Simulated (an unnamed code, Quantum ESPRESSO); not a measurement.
# Gate doping of 1T-PbF2, 1 layer, part 3 of 8

Aim: where the induced charge goes and how the bands change when 1T-PbF2, 1 layer is doped by a gate.

Quantum ESPRESSO 7.5; plane-wave DFT, LDA, GBRV ultrasoft pseudopotentials; geometry by the unnamed code with PAW datasets.

So far. Step 3 (Self-consistent run: neutral sheet, no gate): The run needed 15 iterations to bring the estimated error under 1e-07 Ry.

## Step 6: Bands along a path: neutral sheet, no gate

A bands run reads the converged density and follows the path given under K_POINTS.

g0.bands.in

```
&control
  prefix = 'g0.bands'
  outdir = './out'
  pseudo_dir = './pseudo'
  calculation = 'bands'
  tefield = .true.
  dipfield = .true.
/
&system
  ibrav = 0
  nat = 3
  ntyp = 2
  ecutwfc = 40
  ecutrho = 200
  occupations = 'smearing'
  smearing = 'fd'
  degauss = 0.004
  edir = 3
  emaxpos = 0.226121
  eopreg = 0.01
  eamp = 0.0
  nbnd = 20
/
&electrons
  conv_thr = 1e-07
  mixing_beta = 0.4
  electron_maxstep = 120
  mixing_mode = 'local-TF'
/
ATOMIC_SPECIES
  F   18.9984  f_lda_v1.4.uspp.F.UPF
  Pb  207.2000  pb_lda_v1.uspp.F.UPF
CELL_PARAMETERS angstrom
  3.98472797016254 -0.00000000000000 -0.00000000000000
  -1.99236398508127 3.45087564933116 -0.00000000000000
  -0.00000000000000 -0.00000000000000 24.35734462590000
ATOMIC_POSITIONS crystal
  F   0.666666666667 0.333333333333 0.459105251965
  Pb  0.000000000000 0.000000000000 0.500000074773
  F   0.333333333333 0.666666666667 0.540894673262
K_POINTS crystal_b
4
  0.0000000000 0.0000000000 0.0000000000 14
  0.5000000000 0.0000000000 0.0000000000 14
  0.3333333333 0.3333333333 0.0000000000 14
  0.0000000000 0.0000000000 0.0000000000 1
```

Launch:

```console
$ cp -r out/g0.save out/g0.bands.save
$ cp out/g0.xml out/g0.bands.xml
$ OMP_NUM_THREADS=1 mpirun -n 4 pw.x -nk 4 -in g0.bands.in > g0.bands.out
```

The program printed:

```text
[banner, memory and clock lines left out]
Program PWSCF v.7.5 starts

          URL

     Presently no symmetry can be used with electric field

     Atomic positions and unit cell read from directory:
     ./out/g0.bands.save/

     G-vector sticks info

     bravais-lattice index     =            0
     lattice parameter (alat)  =       7.5300  a.u.
     unit-cell volume          =    2260.2399 (a.u.)^3
     number of atoms/cell      =            3
     number of atomic types    =            2
     number of electrons       =        28.00
     number of Kohn-Sham states=           20
     kinetic-energy cutoff     =      40.0000  Ry
     charge density cutoff     =     200.0000  Ry
     Exchange-correlation= SLA  PZ   NOGX NOGC
                           (   1   1   0   0   0   0   0)

     celldm(1)=   7.530045  celldm(2)=   0.000000  celldm(3)=   0.000000
     celldm(4)=   0.000000  celldm(5)=   0.000000  celldm(6)=   0.000000

     crystal axes: (cart. coord. in units of alat)
               a(1) = (   1.000000  -0.000000  -0.000000 )
               a(2) = (  -0.500000   0.866025  -0.000000 )
               a(3) = (  -0.000000  -0.000000   6.112674 )

     reciprocal axes: (cart. coord. in units 2 pi/alat)
               b(1) = (  1.000000  0.577350  0.000000 )
               b(2) = (  0.000000  1.154701  0.000000 )
               b(3) = (  0.000000  0.000000  0.163595 )

     PseudoPot. # 1 for F  read from file:
     ./pseudo/f_lda_v1.4.uspp.F.UPF
     Pseudo is Ultrasoft, Zval =  7.0
     Generated by new atomic code, or converted to UPF format
     Using radial grid of  799 points,  4 beta functions with:
                l(1) =   0
                l(2) =   0
                l(3) =   1
                l(4) =   1
     Q(r) pseudized with  8 coefficients,  rinner =    0.950   0.950   0.950

     PseudoPot. # 2 for Pb read from file:
     ./pseudo/pb_lda_v1.uspp.F.UPF
     Pseudo is Ultrasoft + core correction, Zval = 14.0
     Generated by new atomic code, or converted to UPF format
     Using radial grid of  899 points,  6 beta functions with:
                l(1) =   0
                l(2) =   0
                l(3) =   1
                l(4) =   1
                l(5) =   2
                l(6) =   2
     Q(r) pseudized with  6 coefficients,  rinner =    1.000   1.000   1.000
                                                       1.000   1.000

     atomic species   valence    mass     pseudopotential
     F                 7.00    18.99840     F ( 1.00)
     Pb               14.00   207.20000     Pb( 1.00)

     No symmetry found

   Cartesian axes

     site n.     atom                  positions (alat units)
         1        F      tau(   1) = (   0.5000000   0.2886751   2.8063609  )
         2        Pb     tau(   2) = (   0.0000000   0.0000000   3.0563377  )
         3        F      tau(   3) = (  -0.0000000   0.5773503   3.3063130  )

     number of k points=    43  Fermi-Dirac smearing, width (Ry)=  0.0040
                       cart. coord. in units 2pi/alat
        k(    1) = (   0.0000000   0.0000000   0.0000000), wk =   0.0465116
        k(    2) = (   0.0357143   0.0206197   0.0000000), wk =   0.0465116
        k(    3) = (   0.0714286   0.0412393   0.0000000), wk =   0.0465116
        k(    4) = (   0.1071429   0.0618590   0.0000000), wk =   0.0465116
        k(    5) = (   0.1428571   0.0824786   0.0000000), wk =   0.0465116
        k(    6) = (   0.1785714   0.1030983   0.0000000), wk =   0.0465116
        k(    7) = (   0.2142857   0.1237179   0.0000000), wk =   0.0465116
        k(    8) = (   0.2500000   0.1443376   0.0000000), wk =   0.0465116
        k(    9) = (   0.2857143   0.1649572   0.0000000), wk =   0.0465116
        k(   10) = (   0.3214286   0.1855769   0.0000000), wk =   0.0465116
        k(   11) = (   0.3571429   0.2061965   0.0000000), wk =   0.0465116
        k(   12) = (   0.3928571   0.2268162   0.0000000), wk =   0.0465116
        k(   13) = (   0.4285714   0.2474358   0.0000000), wk =   0.0465116
        k(   14) = (   0.4642857   0.2680555   0.0000000), wk =   0.0465116
        k(   15) = (   0.5000000   0.2886751   0.0000000), wk =   0.0465116
        k(   16) = (   0.4880952   0.3092948   0.0000000), wk =   0.0465116
        k(   17) = (   0.4761905   0.3299144   0.0000000), wk =   0.0465116
        k(   18) = (   0.4642857   0.3505341   0.0000000), wk =   0.0465116
        k(   19) = (   0.4523810   0.3711537   0.0000000), wk =   0.0465116
        k(   20) = (   0.4404762   0.3917734   0.0000000), wk =   0.0465116
        k(   21) = (   0.4285714   0.4123930   0.0000000), wk =   0.0465116
        k(   22) = (   0.4166667   0.4330127   0.0000000), wk =   0.0465116
        k(   23) = (   0.4047619   0.4536324   0.0000000), wk =   0.0465116
        k(   24) = (   0.3928571   0.4742520   0.0000000), wk =   0.0465116
        k(   25) = (   0.3809524   0.4948717   0.0000000), wk =   0.0465116
        k(   26) = (   0.3690476   0.5154913   0.0000000), wk =   0.0465116
        k(   27) = (   0.3571429   0.5361110   0.0000000), wk =   0.0465116
        k(   28) = (   0.3452381   0.5567306   0.0000000), wk =   0.0465116
        k(   29) = (   0.3333333   0.5773503   0.0000000), wk =   0.0465116
        k(   30) = (   0.3095238   0.5361110   0.0000000), wk =   0.0465116
        k(   31) = (   0.2857143   0.4948717   0.0000000), wk =   0.0465116
        k(   32) = (   0.2619048   0.4536324   0.0000000), wk =   0.0465116
        k(   33) = (   0.2380952   0.4123930   0.0000000), wk =   0.0465116
        k(   34) = (   0.2142857   0.3711537   0.0000000), wk =   0.0465116
        k(   35) = (   0.1904762   0.3299144   0.0000000), wk =   0.0465116
        k(   36) = (   0.1666667   0.2886751   0.0000000), wk =   0.0465116
        k(   37) = (   0.1428571   0.2474358   0.0000000), wk =   0.0465116
        k(   38) = (   0.1190476   0.2061965   0.0000000), wk =   0.0465116
        k(   39) = (   0.0952381   0.1649572   0.0000000), wk =   0.0465116
        k(   40) = (   0.0714286   0.1237179   0.0000000), wk =   0.0465116
        k(   41) = (   0.0476190   0.0824786   0.0000000), wk =   0.0465116
        k(   42) = (   0.0238095   0.0412393   0.0000000), wk =   0.0465116
        k(   43) = (   0.0000000   0.0000000   0.0000000), wk =   0.0465116

     Dense  grid:   107727 G-vectors     FFT dimensions: (  36,  36, 216)

     Smooth grid:    77213 G-vectors     FFT dimensions: (  32,  32, 192)

     Check: negative core charge=   -0.000004

     The potential is recalculated from file :
     ./out/g0.bands.save/charge-density

     negative rho (up, down):  1.832E-02 0.000E+00

     Adding external electric field

[...]
-25.7668 -25.6848 -20.1670 -20.1401 -20.1108 -20.0075 -19.9057 -11.8503
    -8.6650  -8.4932  -7.4468  -7.3252  -7.1665  -5.7613  -1.0732  -0.0192
     2.3107   3.2545   3.5139   3.6923

          k = 0.4286 0.2474 0.0000 (  9635 PWs)   bands (ev):

   -25.7510 -25.6976 -20.1681 -20.1409 -20.1105 -20.0015 -19.8910 -11.8876
    -8.7106  -8.5277  -7.4370  -7.3175  -7.1714  -5.6947  -1.0839   0.0368
     2.3358   3.4379   3.7796   4.0376

          k = 0.4643 0.2681 0.0000 (  9650 PWs)   bands (ev):

   -25.7370 -25.7097 -20.1688 -20.1414 -20.1103 -19.9978 -19.8820 -11.9104
    -8.7385  -8.5488  -7.4306  -7.3129  -7.1749  -5.6537  -1.0966   0.0826
     2.3512   3.4995   4.0587   4.1150

          k = 0.5000 0.2887 0.0000 (  9654 PWs)   bands (ev):

   -25.7275 -25.7185 -20.1691 -20.1416 -20.1102 -19.9965 -19.8789 -11.9181
    -8.7480  -8.5559  -7.4285  -7.3113  -7.1762  -5.6399  -1.1018   0.1000
     2.3564   3.5085   4.0746   4.3526

          k = 0.4881 0.3093 0.0000 (  9644 PWs)   bands (ev):

   -25.7274 -25.7186 -20.1688 -20.1412 -20.1102 -19.9962 -19.8793 -11.9188
    -8.7464  -8.5576  -7.4412  -7.3030  -7.1750  -5.6380  -1.0920   0.1006
     2.3359   3.5169   4.0748   4.3570

          k = 0.4762 0.3299 0.0000 (  9638 PWs)   bands (ev):

   -25.7270 -25.7188 -20.1682 -20.1400 -20.1104 -19.9955 -19.8804 -11.9208
    -8.7415  -8.5626  -7.4725  -7.2848  -7.1715  -5.6326  -1.0628   0.1024
     2.2767   3.5410   4.0752   4.3703

          k = 0.4643 0.3505 0.0000 (  9628 PWs)   bands (ev):

   -25.7262 -25.7192 -20.1672 -20.1381 -20.1107 -19.9942 -19.8823 -11.9241
    -8.7337  -8.5705  -7.5142  -7.2643  -7.1661  -5.6238  -1.0150   0.1055
     2.1844   3.5785   4.0758   4.3922

          k = 0.4524 0.3712 0.0000 (  9648 PWs)   bands (ev):

   -25.7253 -25.7197 -20.1658 -20.1356 -20.1112 -19.9924 -19.8849 -11.9286
    -8.7231  -8.5807  -7.5622  -7.2447  -7.1593  -5.6120  -0.9497   0.1098
     2.0657   3.6273   4.0761   4.4224

          k = 0.4405 0.3918 0.0000 (  9650 PWs)   bands (ev):

   -25.7242 -25.7203 -20.1641 -20.1328 -20.1117 -19.9898 -19.8882 -11.9341
    -8.7102  -8.5923  -7.6143  -7.2266  -7.1517  -5.5976  -0.8684   0.1153
     1.9276   3.6858   4.0767   4.4606

          k = 0.4286 0.4124 0.0000 (  9628 PWs)   bands (ev):

   -25.7230 -25.7208 -20.1622 -20.1298 -20.1123 -19.9866 -19.8921 -11.9403
    -8.6955  -8.6044  -7.6688  -7.2103  -7.1439  -5.5812  -0.7731   0.1222
     1.7759   3.7532   4.0775   4.5062

          k = 0.4167 0.4330 0.0000 (  9628 PWs)   bands (ev):

   -25.7218 -25.7213 -20.1601 -20.1268 -20.1130 -19.9825 -19.8966 -11.9471
    -8.6797  -8.6163  -7.7240  -7.1956  -7.1366  -5.5636  -0.6665   0.1309
     1.6156   3.8294   4.0781   4.5588

          k = 0.4048 0.4536 0.0000 (  9624 PWs)   bands (ev):

   -25.7220 -25.7204 -20.1580 -20.1240 -20.1137 -19.9776 -19.9015 -11.9540
    -8.6638  -8.6270  -7.7780  -7.1824  -7.1303  -5.5456  -0.5517   0.1423
     1.4509   3.9142   4.0791   4.6174

          k = 0.3929 0.4743 0.0000 (  9622 PWs)   bands (ev):

   -25.7223 -25.7194 -20.1560 -20.1215 -20.1143 -19.9719 -19.9069 -11.9609
    -8.6490  -8.6359  -7.8287  -7.1706  -7.1254  -5.5280  -0.4334   0.1586
     1.2851   4.0062   4.0817   4.6809

          k = 0.3810 0.4949 0.0000 (  9616 PWs)   bands (ev):

   -25.7225 -25.7186 -20.1542 -20.1196 -20.1150 -19.9655 -19.9126 -11.9674
    -8.6422  -8.6366  -7.8738  -7.1599  -7.1222  -5.5117  -0.3187   0.1841
     1.1211   4.0710   4.1205   4.7471

          k = 0.3690 0.5155 0.0000 (  9620 PWs)   bands (ev):

   -25.7224 -25.7181 -20.1527 -20.1181 -20.1155 -19.9587 -19.9187 -11.9731
    -8.6455  -8.6279  -7.9112  -7.1505  -7.1209  -5.4976  -0.2186   0.2272
     0.9612   4.0761   4.2276   4.8124

          k = 0.3571 0.5361 0.0000 (  9622 PWs)   bands (ev):

   -25.7219 -25.7181 -20.1516 -20.1171 -20.1159 -19.9516 -19.9249 -11.9776
    -8.6454  -8.6243  -7.9389  -7.1421  -7.1215  -5.4867  -0.1460   0.2981
     0.8073   4.0770   4.3465   4.7903

          k = 0.3452 0.5567 0.0000 (  9638 PWs)   bands (ev):

   -25.7211 -25.7186 -20.1509 -20.1165 -20.1161 -19.9445 -19.9313 -11.9805
    -8.6415  -8.6263  -7.9557  -7.1349  -7.1242  -5.4796  -0.1067   0.3997
     0.6611   4.0772   4.4712   4.6982

          k = 0.3333 0.5774 0.0000 (  9636 PWs)   bands (ev):

   -25.7201 -25.7196 -20.1507 -20.1163 -20.1163 -19.9378 -19.9377 -11.9816
    -8.6337  -8.6337  -7.9611  -7.1289  -7.1287  -5.4771  -0.0955   0.5241
     0.5241   4.0773   4.5913   4.5923

          k = 0.3095 0.5361 0.0000 (  9622 PWs)   bands (ev):

   -25.7244 -25.7157 -20.1514 -20.1165 -20.1164 -19.9509 -19.9263 -11.9767
    -8.6592  -8.6063  -7.9421  -7.1435  -7.1199  -5.4882  -0.1289   0.2823
     0.8022   4.0770   4.3713   4.6099

          k = 0.2857 0.4949 0.0000 (  9628 PWs)   bands (ev):

   -25.7324 -25.7093 -20.1534 -20.1171 -20.1168 -19.9641 -19.9193 -11.9603
    -8.6860  -8.5639  -7.8949  -7.1646  -7.1156  -5.5236  -0.2147   0.0900
     1.0823   4.0734   4.1638   4.2858

          k = 0.2619 0.4536 0.0000 (  9632 PWs)   bands (ev):

   -25.7440 -25.7004 -20.1558 -20.1178 -20.1176 -19.9774 -19.9183 -11.9307
    -8.6999  -8.5082  -7.8338  -7.1908  -7.1156  -5.5850  -0.3429  -0.0462
     1.3414   3.8843   3.9508   4.0834

          k = 0.2381 0.4124 0.0000 (  9644 PWs)   bands (ev):

   -25.7591 -25.6890 -20.1581 -20.1196 -20.1176 -19.9908 -19.9241 -11.8868
    -8.6919  -8.4421  -7.7694  -7.2209  -7.1193  -5.6723  -0.5070  -0.1212
     1.5664   3.5021   3.6866   3.8937

          k = 0.2143 0.3712 0.0000 (  9648 PWs)   bands (ev):

   -25.7775 -25.6754 -20.1600 -20.1219 -20.1169 -20.0046 -19.9371 -11.8284
    -8.6575  -8.3689  -7.7094  -7.2538  -7.1258  -5.7838  -0.6982  -0.1315
     1.7488   3.1401   3.3736   3.5097

          k = 0.1905 0.3299 0.0000 (  9669 PWs)   bands (ev):

   -25.7983 -25.6600 -20.1615 -20.1246 -20.1155 -20.0185 -19.9564 -11.7565
    -8.5961  -8.2918  -7.6590  -7.2888  -7.1340  -5.9157  -0.9068  -0.0752
     1.8832   2.8088   3.0548   3.1664

          k = 0.1667 0.2887 0.0000 (  9677 PWs)   bands (ev):

   -25.8208 -25.6434 -20.1626 -20.1272 -20.1135 -20.0325 -19.9807 -11.6731
    -8.5096  -8.2139  -7.6212  -7.3252  -7.1431  -6.0631  -1.1226   0.0471
     1.9681   2.5123   2.7571   2.8645

          k = 0.1429 0.2474 0.0000 (  9673 PWs)   bands (ev):

   -25.8436 -25.6263 -20.1635 -20.1294 -20.1113 -20.0459 -20.0081 -11.5815
    -8.4019  -8.1376  -7.5971  -7.3631  -7.1533  -6.2191  -1.3362   0.2311
     2.0066   2.2535   2.4917   2.6037

          k = 0.1190 0.2062 0.0000 (  9695 PWs)   bands (ev):

   -25.8657 -25.6096 -20.1646 -20.1311 -20.1095 -20.0584 -20.0360 -11.4864
    -8.2791  -8.0644  -7.5854  -7.4028  -7.1658  -6.3756  -1.5385   0.4680
     2.0074   2.0347   2.2637   2.3835

          k = 0.0952 0.1650 0.0000 (  9699 PWs)   bands (ev):

   -25.8858 -25.5942 -20.1658 -20.1324 -20.1092 -20.0692 -20.0613 -11.3936
    -8.1490  -7.9947  -7.5835  -7.4456  -7.1825  -6.5228  -1.7210   0.7418
     1.8588   1.9829   2.0753   2.2036

          k = 0.0714 0.1237 0.0000 (  9699 PWs)   bands (ev):

   -25.9028 -25.5811 -20.1671 -20.1334 -20.1133 -20.0790 -20.0777 -11.3101
    -8.0209  -7.9285  -7.5883  -7.4923  -7.2046  -6.6506  -1.8751   1.0246
     1.7323   1.9278   1.9470   2.0636

          k = 0.0476 0.0825 0.0000 (  9675 PWs)   bands (ev):

   -25.9157 -25.5711 -20.1682 -20.1343 -20.1229 -20.0863 -20.0837 -11.2433
    -7.9064  -7.8662  -7.5972  -7.5427  -7.2307  -6.7489  -1.9926   1.2616
     1.6762   1.8221   1.9116   1.9630

          k = 0.0238 0.0412 0.0000 (  9677 PWs)   bands (ev):

   -25.9237 -25.5648 -20.1690 -20.1351 -20.1320 -20.0880 -20.0872 -11.2000
    -7.8211  -7.8126  -7.6082  -7.5907  -7.2542  -6.8105  -2.0664   1.3721
     1.7211   1.7585   1.8866   1.9008

          k = 0.0000 0.0000 0.0000 (  9699 PWs)   bands (ev):

   -25.9264 -25.5626 -20.1693 -20.1354 -20.1354 -20.0883 -20.0883 -11.1849
    -7.7874  -7.7874  -7.6145  -7.6145  -7.2642  -6.8314  -2.0916   1.3891
     1.7373   1.7701   1.8775   1.8775

     XML data file, pseudopotentials, collected wavefunctions

[key lines of the parts left out:]
Dipole field         -0.0000 Ry au,
```

Band numbers count within the set of bands kept for display. Electronic bands along the path, in eV, zero at the highest filled level of the SCF mesh; v1 is the highest filled band, c1 the lowest empty one:

```csv
point,v4,v3,v2,v1,c1,c2,c3
Γ,-2.14,-2.14,-1.79,-1.35,3.39,6.87,7.21
halfway,-2.03,-1.91,-1.68,-0.74,4.11,5.68,7.61
M,-1.95,-1.83,-1.70,-0.16,4.38,5.58,7.83
halfway,-2.25,-1.72,-1.66,-0.09,4.81,5.61,7.09
K,-2.48,-1.65,-1.65,0.00,5.38,6.00,6.00
halfway,-2.14,-1.85,-1.67,-0.59,4.35,5.52,7.45
Γ,-2.14,-2.14,-1.79,-1.35,3.39,6.87,7.21
```

The electronic bands as a text plot (rows in eV, shown from -6.5 to 6.0 only):

```
    5.7 |        ++++     ++++++++++++++++++++      +++++
    5.2 |            +++++           +++++++++++++++
    4.7 |                       +++++            +++
    4.2 |        +++++++++++++++                    +++++
    3.7 | +++++++                                        +++++++
    3.1 |+                                                      +
    2.6 |
    2.1 |
    1.6 |
    1.1 |
    0.5 |
    0.0 |                 ***********************
   -0.5 |          *******                       *******
   -1.0 |  ********                                     ******
   -1.6 |********************************************************
   -2.1 |****************************          ******************
   -2.6 |  **********                **********    *************
   -3.1 |          *************************************
   -3.6 |
   -4.2 |
   -4.7 |
   -5.2 |
   -5.7 |********                                        ********
   -6.2 |        ****************************************
         Γ                   M           K                      Γ
```

Along this path the valence top lies at K and the conduction bottom at Γ.

(Part 3 of 8 ends here.)

[Logs are printed without paths, hosts, clocks, repeated set-up lines and the standing remarks that a program may print on its own settings, such as how far it seeks lower states.]

[Hosts, paths, dates, database ids (printed as entryN), source tags and the programs' standing remarks are cut or masked in the printed files.]

[Maps of the electrostatic potential energy from the unnamed code leave out the sawtooth potential of an applied field or a dipole correction, so their vacuum need not be flat; planar profiles and work functions include it.]
